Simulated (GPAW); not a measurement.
# Work function of VI3 monolayer at several levels

Wanted: work functions and dipole of VI3 monolayer, with the cost of each level.

Calculated with GPAW 26.7.0; GPAW, PAW setups; layer in a repeated cell with vacuum, relaxation of atoms and in-plane cell, in the first sound run; inputs show where later runs differ.

### 1. The starting structure

The cell holds 8 atoms: 6 I and 2 V. Cell: a = 7.232 Å, b = 7.232 Å, c = 19.298 Å, α = 90.0°, β = 90.0°, γ = 120.0°. Vacuum lies along c.

### 2. Relaxing the atoms

Forces are removed first; all later runs use this geometry.

Input file run.py:

```python
import json
import numpy as np
from ase import Atoms
from ase.filters import FrechetCellFilter
from ase.optimize import BFGS
from gpaw import GPAW, PW

slab = Atoms(
    ['I', 'I', 'I', 'V', 'V', 'I', 'I', 'I'],
    positions=[
        [4.62864, 0.00000, 8.00000],
        [-2.31432, 4.00852, 8.00000],
        [1.30181, 2.25479, 8.00000],
        [-0.00000, 4.17554, 9.64895],
        [3.61613, 2.08777, 9.64895],
        [2.60361, 0.00000, 11.29791],
        [-1.30181, 2.25479, 11.29791],
        [2.31432, 4.00852, 11.29791]],
    cell=[[7.23225, 0.0, 0.0], [-3.61612, 6.26331, 0.0], [0.0, 0.0, 19.2979]],
    pbc=[True, True, True],
    magmoms=[0.0, 0.0, 0.0, 1.0, 1.0, 0.0, 0.0, 0.0])

slab.calc = GPAW(mode=PW(600), xc='PBE', kpts={'size': (6, 6, 1), 'gamma': True},
                 occupations={'name': 'fermi-dirac', 'width': 0.05}, nbands='160%',
                 convergence={'density': 1e-05}, maxiter=200,
                 symmetry={'tolerance': 1e-3}, txt='slab.txt')
result = {}
# The in-plane cell is free; stress needs a cell that repeats along all three vectors
path = []
opt = BFGS(FrechetCellFilter(slab, mask=[1, 1, 0, 0, 0, 1]), maxstep=0.2)
opt.attach(lambda: path.append((slab.get_potential_energy(), slab.positions.tolist(), slab.get_forces().tolist())))
result['relaxed'] = bool(opt.run(fmax=0.02, steps=45))
result['path'] = path
result['cell'] = slab.cell.tolist()
print('in-plane lattice', slab.cell.cellpar().round(4)[[0, 1, 5]])
energy = slab.get_potential_energy()
fermi = slab.calc.get_fermi_level()
v = slab.calc.get_electrostatic_potential().mean((0, 1)) - fermi
n = slab.calc.get_pseudo_density().mean((0, 1))
L = slab.cell[2, 2]
z = np.arange(len(v)) * L / len(v)
low, high = slab.positions[:, 2].min(), slab.positions[:, 2].max()
below, above = np.interp([low - 5.8, high + 5.8], z, v)
slopes = [np.interp(x, z, np.gradient(v, z)) for x in (low - 5.8, high + 5.8)]
eps = np.array([[slab.calc.get_eigenvalues(k, s) for k in range(len(slab.calc.get_ibz_k_points()))]
                for s in range(slab.calc.get_number_of_spins())]) - fermi
top, bottom = eps[eps < 0].max(), eps[eps > 0].min()
dipole = slab.get_dipole_moment()[2]
print(f'energy {energy:.4f} eV, Fermi level {fermi:.4f} eV, dipole {dipole:.5f} e A')
print(f'potential 5.8 A off the faces, from the Fermi level: lower {below:.4f} eV, upper {above:.4f} eV')
print(f'slope of the potential there: lower {slopes[0]:.5f}, upper {slopes[1]:.5f} eV/A')
print(f'nearest levels on the mesh: {top:.4f} and {bottom:.4f} eV')
print('magnetic moment', round(slab.get_magnetic_moment(), 3))
result.update(energy=energy, fermi=fermi, dipole=dipole, below=below, above=above, slopes=slopes, edges=[top, bottom],
              z=z.tolist(), v=v.tolist(), n=n.tolist(), positions=slab.positions.tolist(),
              forces=slab.get_forces(apply_constraint=False).tolist(), moments=slab.get_magnetic_moments().tolist())
json.dump(result, open('result.json', 'w'))
```

Launch:

```
> OMP_NUM_THREADS=1 OPENBLAS_NUM_THREADS=1 python run.py
```

What it wrote:

```text
Step          Energy          fmax
BFGS:    0      -29.829652        0.573423
BFGS:    1      -29.864814        0.526423
BFGS:    2      -30.032693        0.134471
BFGS:    3      -30.038110        0.053418
BFGS:    4      -30.038468        0.051494
BFGS:    5      -30.039612        0.055031
BFGS:    6      -30.041099        0.052412
BFGS:    7      -30.042520        0.032013
BFGS:    8      -30.043000        0.019688
in-plane lattice [  7.1343   7.1343 120.    ]
energy -30.0111 eV, Fermi level -2.3471 eV, dipole 0.00082 e A
potential 5.8 A off the faces, from the Fermi level: lower 5.3226 eV, upper 5.3223 eV
slope of the potential there: lower 0.00002, upper 0.00011 eV/A
nearest levels on the mesh: -0.0323 and 0.0267 eV
magnetic moment 4.0
```

It took 73 min on 1 thread of Arm Neoverse V2, shared host; peak memory 1.6 GiB.

This step gave:

| Item | Value |
| --- | --- |
| dipole along the normal | 8.17e-4 e·Å |
| levels nearest the Fermi level on the mesh | -0.03233, 0.02667 eV from the Fermi level |
| site moments | -0.05857, -0.05857, -0.05857, 1.938, 1.938, -0.05857, -0.05857, -0.05857 μB |
| sum of the site moments | 3.524 μB |

The electrostatic potential energy of an electron (without an applied field's), less the Fermi level, planar mean by z:

z (Å), electrostatic potential energy of an electron (without an applied field's), less the Fermi level, planar mean (eV) and a bar from the least value:
```
      0.0        5.3 ##############################
      0.5        5.3 ##############################
      1.0        5.3 ##############################
      1.5        5.3 ##############################
      2.0        5.3 ##############################
      2.5        5.3 ##############################
      3.0        5.3 ##############################
      3.5        5.3 ##############################
      4.0        5.3 ##############################
      4.5        5.3 ##############################
      5.0        5.3 ##############################
      5.5        5.3 ##############################
      6.0        5.2 ##############################
      6.5        4.8 #############################
      7.0        3.0 ##########################
      7.5       -3.8 ################
      8.0      -14.2 
      8.5       -7.3 ###########
      9.0       -1.2 ####################
      9.5       -3.0 #################
     10.0       -2.0 ###################
     10.5       -2.4 ##################
     11.0      -11.8 ####
     11.5      -11.0 #####
     12.0       -0.1 ######################
     12.5        4.0 ############################
     13.0        5.0 ##############################
     13.5        5.3 ##############################
     14.0        5.3 ##############################
     14.5        5.3 ##############################
     15.0        5.3 ##############################
     15.5        5.3 ##############################
     16.0        5.3 ##############################
     16.5        5.3 ##############################
     17.0        5.3 ##############################
     17.5        5.3 ##############################
     18.0        5.3 ##############################
     18.5        5.3 ##############################
     19.0        5.3 ##############################
```

The pseudo valence density, planar mean oscillates, so the rows of the table below give means over windows of 1.03 Å about each position, cut where the curve ends. Its maxima inside the range that stand out by 2 % of the span (Å: e/Å³): 7.6: 0.261, 8.6: 0.296, 9.6: 0.720, 10.7: 0.296, 11.7: 0.261. Its minima: 8.1: 0.132, 9.0: 0.249, 10.3: 0.249, 11.2: 0.132.

The pseudo valence density, planar mean by z; means over each step:

z (Å), pseudo valence density, planar mean (e/Å³) and a bar:
```
     3.60      0.000 
     4.63      0.000 
     5.66      0.003 
     6.69      0.062 ####
     7.72      0.198 ############
     8.75      0.275 ################
     9.78      0.502 ##############################
    10.81      0.234 ##############
    11.84      0.191 ###########
    12.87      0.030 ##
    13.90      0.001 
    14.93      0.000
```

Site moment by atom:

| atom | site moment (μB) |
| --- | --- |
| I1 | -0.06 |
| I2 | -0.06 |
| I3 | -0.06 |
| V4 | 1.94 |
| V5 | 1.94 |
| I6 | -0.06 |
| I7 | -0.06 |
| I8 | -0.06 |

The relaxation lowered the energy of the cell by 0.225 eV (energies extrapolated to zero smearing; the optimiser's log prints free energies). The largest force left on a free atom is 0.0086 eV/Å.

### 3. Plane waves, PBE

The work function is the vacuum plateau of the electrostatic potential less the Fermi level; a dipole layer lets the two faces have plateaus of their own.

This step: GPAW, PAW setups; slab in vacuum (GPAW 26.7.0).

The cell differs from the one that the last finished run ended in (c 19.298 → 19.184 Å).

Input file run.py:

```python
import json
import numpy as np
from ase import Atoms
from gpaw import GPAW, PW

slab = Atoms(
    ['I', 'I', 'I', 'V', 'V', 'I', 'I', 'I'],
    positions=[
        [4.49674, 0.00000, 8.00000],
        [-2.24837, 3.89429, 8.00000],
        [1.31880, 2.28421, 8.00000],
        [0.00000, 4.11901, 9.59201],
        [3.56717, 2.05950, 9.59201],
        [2.63759, 0.00000, 11.18403],
        [-1.31880, 2.28421, 11.18403],
        [2.24837, 3.89429, 11.18403]],
    cell=[[7.13433, 0.0, 0.0], [-3.56716, 6.17851, 0.0], [0.0, 0.0, 19.184]],
    pbc=[True, True, False],
    magmoms=[0.0, 0.0, 0.0, 1.0, 1.0, 0.0, 0.0, 0.0])

slab.calc = GPAW(mode=PW(400), xc='PBE', kpts={'size': (6, 6, 1), 'gamma': True},
                 occupations={'name': 'fermi-dirac', 'width': 0.05}, nbands='160%',
                 convergence={'density': 1e-05}, maxiter=200,
                 poissonsolver={'dipolelayer': 'xy'},
                 symmetry={'tolerance': 1e-3}, txt='slab.txt')
result = {}
energy = slab.get_potential_energy()
fermi = slab.calc.get_fermi_level()
v = slab.calc.get_electrostatic_potential().mean((0, 1)) - fermi
n = slab.calc.get_pseudo_density().mean((0, 1))
L = slab.cell[2, 2]
z = np.arange(len(v)) * L / len(v)
low, high = slab.positions[:, 2].min(), slab.positions[:, 2].max()
below, above = np.interp([low - 5.8, high + 5.8], z, v)
slopes = [np.interp(x, z, np.gradient(v, z)) for x in (low - 5.8, high + 5.8)]
eps = np.array([[slab.calc.get_eigenvalues(k, s) for k in range(len(slab.calc.get_ibz_k_points()))]
                for s in range(slab.calc.get_number_of_spins())]) - fermi
top, bottom = eps[eps < 0].max(), eps[eps > 0].min()
dipole = slab.get_dipole_moment()[2]
print(f'energy {energy:.4f} eV, Fermi level {fermi:.4f} eV, dipole {dipole:.5f} e A')
print(f'potential 5.8 A off the faces, from the Fermi level: lower {below:.4f} eV, upper {above:.4f} eV')
print(f'slope of the potential there: lower {slopes[0]:.5f}, upper {slopes[1]:.5f} eV/A')
print(f'nearest levels on the mesh: {top:.4f} and {bottom:.4f} eV')
print('magnetic moment', round(slab.get_magnetic_moment(), 3))
result.update(energy=energy, fermi=fermi, dipole=dipole, below=below, above=above, slopes=slopes, edges=[top, bottom],
              z=z.tolist(), v=v.tolist(), n=n.tolist(), positions=slab.positions.tolist(),
              forces=slab.get_forces(apply_constraint=False).tolist(), moments=slab.get_magnetic_moments().tolist())
json.dump(result, open('result.json', 'w'))
```

What it wrote:

```text
energy -29.9691 eV, Fermi level -2.3279 eV, dipole 0.00149 e A
potential 5.8 A off the faces, from the Fermi level: lower 5.3229 eV, upper 5.3189 eV
slope of the potential there: lower -0.00004, upper 0.00004 eV/A
nearest levels on the mesh: -0.0319 and 0.0265 eV
magnetic moment 4.0
```

The job ended after 6 min (1 thread; peak memory 0.67 GiB).

This step gave:

- dipole along the normal: 0.001494 e·Å
- levels nearest the Fermi level on the mesh: -0.03194, 0.02648 eV from the Fermi level
- upper work function: 5.319 eV
- lower work function: 5.323 eV
- site moments: -0.05856, -0.05856, -0.05856, 1.936, 1.936, -0.05856, -0.05856, -0.05856 μB
- sum of the site moments: 3.520 μB

Electrostatic potential energy of an electron (without an applied field's), less the Fermi level, planar mean against z:

z (Å), electrostatic potential energy of an electron (without an applied field's), less the Fermi level, planar mean (eV) and a bar from the least value:
```
      0.0        5.3 ##############################
      0.5        5.3 ##############################
      1.0        5.3 ##############################
      1.5        5.3 ##############################
      2.0        5.3 ##############################
      2.5        5.3 ##############################
      3.0        5.3 ##############################
      3.5        5.3 ##############################
      4.0        5.3 ##############################
      4.5        5.3 ##############################
      5.0        5.3 ##############################
      5.5        5.3 ##############################
      6.0        5.2 ##############################
      6.5        4.7 #############################
      7.0        2.5 ##########################
      7.5       -5.1 ##############
      8.0      -14.4 
      8.5       -6.1 #############
      9.0       -1.2 ####################
      9.5       -3.2 #################
     10.0       -1.7 ###################
     10.5       -3.1 #################
     11.0      -12.8 ##
     11.5       -9.7 #######
     12.0        0.6 #######################
     12.5        4.2 ############################
     13.0        5.1 ##############################
     13.5        5.3 ##############################
     14.0        5.3 ##############################
     14.5        5.3 ##############################
     15.0        5.3 ##############################
     15.5        5.3 ##############################
     16.0        5.3 ##############################
     16.5        5.3 ##############################
     17.0        5.3 ##############################
     17.5        5.3 ##############################
     18.0        5.3 ##############################
     18.5        5.3 ##############################
     19.0        5.3 ##############################
```

Table of pseudo valence density, planar mean by z:

| z (Å) | pseudo valence density, planar mean (e/Å³) |
| --- | --- |
| 0.00 | 0 |
| 0.43 | 0 |
| 1.07 | 0 |
| 1.49 | 0 |
| 2.13 | 0 |
| 2.56 | 0 |
| 2.98 | 1.2e-6 |
| 3.62 | 6.4e-6 |
| 4.05 | 2.3e-5 |
| 4.69 | 1.5e-4 |
| 5.12 | 5.2e-4 |
| 5.54 | 0.00182 |
| 6.18 | 0.0121 |
| 6.61 | 0.0421 |
| 7.25 | 0.202 |
| 7.67 | 0.232 |
| 8.10 | 0.148 |
| 8.74 | 0.270 |
| 9.17 | 0.339 |
| 9.81 | 0.572 |
| 10.23 | 0.250 |
| 10.87 | 0.249 |
| 11.30 | 0.145 |
| 11.72 | 0.258 |
| 12.36 | 0.0756 |
| 12.79 | 0.0228 |
| 13.43 | 0.00342 |
| 13.86 | 9.7e-4 |
| 14.28 | 2.8e-4 |
| 14.92 | 4.2e-5 |
| 15.35 | 1.2e-5 |
| 15.99 | 1.8e-6 |
| 16.41 | 0 |
| 16.84 | 0 |
| 17.48 | 0 |
| 17.91 | 0 |
| 18.54 | 0 |
| 18.97 | 0 |

The potential is flat to 4.2e-5 eV/Å where it is read, so the vacuum is wide enough.

### 4. Self-consistent run: xc = "RPBE"

The same geometry under RPBE, to see how far the functional moves the levels against the vacuum.

Edit run.py of step 3 so:

```diff
@@ -20,3 +20,3 @@
 
-slab.calc = GPAW(mode=PW(400), xc='PBE', kpts={'size': (6, 6, 1), 'gamma': True},
+slab.calc = GPAW(mode=PW(400), xc='RPBE', kpts={'size': (6, 6, 1), 'gamma': True},
                  occupations={'name': 'fermi-dirac', 'width': 0.05}, nbands='160%',
```

What it wrote:

```text
energy -27.9059 eV, Fermi level -2.2681 eV, dipole 0.00149 e A
potential 5.8 A off the faces, from the Fermi level: lower 5.2688 eV, upper 5.2648 eV
slope of the potential there: lower -0.00004, upper 0.00004 eV/A
nearest levels on the mesh: -0.0454 and 0.0385 eV
magnetic moment 4.0
```

The job ended after 6 min (1 thread; peak memory 0.67 GiB).

This step gave:

| Property | Result |
| --- | --- |
| dipole along the normal | 0.001490 e·Å |
| levels nearest the Fermi level on the mesh | -0.04543, 0.03847 eV from the Fermi level |
| upper work function | 5.265 eV |
| lower work function | 5.269 eV |
| site moments | -0.06483, -0.06483, -0.06483, 1.962, 1.962, -0.06483, -0.06483, -0.06483 μB |
| sum of the site moments | 3.534 μB |

The electrostatic potential energy of an electron (without an applied field's), less the Fermi level, planar mean by z:

| z (Å) | electrostatic potential energy of an electron (without an applied field's), less the Fermi level, planar mean (eV) |
| --- | --- |
| 0.0 | 5.27 |
| 0.5 | 5.27 |
| 1.0 | 5.27 |
| 1.5 | 5.27 |
| 2.0 | 5.27 |
| 2.5 | 5.27 |
| 3.0 | 5.27 |
| 3.5 | 5.27 |
| 4.0 | 5.27 |
| 4.5 | 5.27 |
| 5.0 | 5.26 |
| 5.5 | 5.23 |
| 6.0 | 5.12 |
| 6.5 | 4.62 |
| 7.0 | 2.47 |
| 7.5 | -5.20 |
| 8.0 | -14.5 |
| 8.5 | -6.22 |
| 9.0 | -1.27 |
| 9.5 | -3.29 |
| 10.0 | -1.76 |
| 10.5 | -3.15 |
| 11.0 | -12.9 |
| 11.5 | -9.72 |
| 12.0 | 0.566 |
| 12.5 | 4.14 |
| 13.0 | 5.01 |
| 13.5 | 5.20 |
| 14.0 | 5.25 |
| 14.5 | 5.26 |
| 15.0 | 5.26 |
| 15.5 | 5.26 |
| 16.0 | 5.26 |
| 16.5 | 5.26 |
| 17.0 | 5.26 |
| 17.5 | 5.26 |
| 18.0 | 5.26 |
| 18.5 | 5.26 |
| 19.0 | 5.27 |

Pseudo valence density, planar mean against z:

z (Å), pseudo valence density, planar mean (e/Å³) and a bar from the least value:
```
     0.00      0.000 
     0.64      0.000 
     1.28      0.000 
     1.92      0.000 
     2.56      0.000 
     3.20      0.000 
     3.84      0.000 
     4.48      0.000 
     5.33      0.001 
     5.97      0.006 
     6.61      0.042 ##
     7.25      0.202 ###########
     7.89      0.145 ########
     8.53      0.297 ################
     9.17      0.339 ##################
     9.81      0.572 ##############################
    10.44      0.270 ##############
    11.08      0.149 ########
    11.72      0.258 ##############
    12.36      0.076 ####
    13.00      0.012 #
    13.64      0.002 
    14.49      0.000 
    15.13      0.000 
    15.77      0.000 
    16.41      0.000 
    17.05      0.000 
    17.69      0.000 
    18.33      0.000 
    18.97      0.000
```

Site moment by atom:

| atom | site moment (μB) |
| --- | --- |
| I1 | -0.06 |
| I2 | -0.06 |
| I3 | -0.06 |
| V4 | 1.96 |
| V5 | 1.96 |
| I6 | -0.06 |
| I7 | -0.06 |
| I8 | -0.06 |

Force by atom:

| atom | x (eV/Å) | y (eV/Å) | z (eV/Å) | size |
| --- | --- | --- | --- | --- |
| I1 | 0.077 | 0.000 | -0.200 | 0.214 |
| I2 | -0.039 | 0.067 | -0.200 | 0.214 |
| I3 | -0.039 | -0.067 | -0.200 | 0.214 |
| V4 | 0.000 | 0.000 | 0.000 | 0.000 |
| V5 | 0.000 | 0.000 | 0.000 | 0.000 |
| I6 | -0.077 | 0.000 | 0.200 | 0.214 |
| I7 | 0.039 | -0.067 | 0.200 | 0.214 |
| I8 | 0.039 | 0.067 | 0.200 | 0.214 |

The upper face's work function is 5.265 eV, against 5.319 eV in the first plane-wave PBE run at this geometry.

(Part 1 of 2 ends here.)

[Logs are printed without paths, hosts, clocks, repeated set-up lines and the standing remarks that a program may print on its own settings, such as how far it seeks lower states.]

[Hosts, paths, dates, database ids (printed as entryN), source tags and the programs' standing remarks are cut or masked in the printed files.]
